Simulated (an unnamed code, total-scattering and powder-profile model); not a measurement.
# The PDF of CaCo2Sb2

Space group I4/mmm (no. 139), a = 4.3095 Å, c = 10.9671 Å.

```csv
site,atom,x,y,z
4e,Sb,1/2,1/2,0.1359
4d,Co,1/2,0,1/4
2a,Ca,0,0,0
```

A made-up structure: cell and coordinates come from a PBE relaxation of a made-up starting structure.

Simulated PDF in the usual small-box form: Gaussian pair peaks weighted by bi bj/⟨b⟩² (atomic numbers for X-rays), the baseline −4πρ₀r, resolution damping and a Fourier cut at Qmax. Settings: X-ray weights (bi = Z), Uiso Sb 0.0083, Co 0.0089, Ca 0.0123 Å², Qmax 24 Å⁻¹, Qdamp 0.04 Å⁻¹, Qbroad 0.017 Å⁻¹, δ₂ 1 Å², r up to 12.0 Å.

Predict G(r) up to 12 Å.

| maximum (Å) | G (Å⁻²) | heaviest pairs near it |
| --- | --- | --- |
| 2.49 | 3.2 | Sb–Co 2.492 Å, 4 per Sb on average |
| 3.02 | 0.0 | Co–Co 3.047 Å, 4 per Co on average; Sb–Sb 2.982 Å, 1 per Sb on average |
| 3.41 | 1.1 | Sb–Ca 3.392 Å, 4 per Sb on average; Co–Ca 3.487 Å, 4 per Co on average |
| 3.95 | 0.8 | Sb–Sb 3.943 Å, 4 per Sb on average; Sb–Ca 3.993 Å, 1 per Sb on average |

Weights bi bj/⟨b⟩² an atom pair: Sb–Sb 2.10, Sb–Co 1.11, Sb–Ca 0.82, Co–Co 0.59, Co–Ca 0.44, Ca–Ca 0.32.

Maxima of clear prominence from the shortest distance on, r in Å (G in Å⁻²): 2.49 (3.2), 3.02 (0.0), 3.41 (1.1), 3.95 (0.8), 4.30 (0.7), 4.95 (2.1), 6.31 (3.5), 7.01 (1.8), 7.85 (-0.9), 8.25 (0.1), 8.79 (4.6), 10.00 (-0.3), 10.90 (2.8), 11.69 (1.7).

The run (unnamed code, cell relaxation, PBE, spin-polarised, CaCo2Sb2, 5 atoms, k-mesh 9×9×9, cutoff 420 eV) took 57 s on 4 threads of Arm Neoverse V2, shared host.

[Logs are printed without paths, hosts, clocks, repeated set-up lines and the standing remarks that a program may print on its own settings, such as how far it seeks lower states.]

[A formula made up here can match a known compound.]
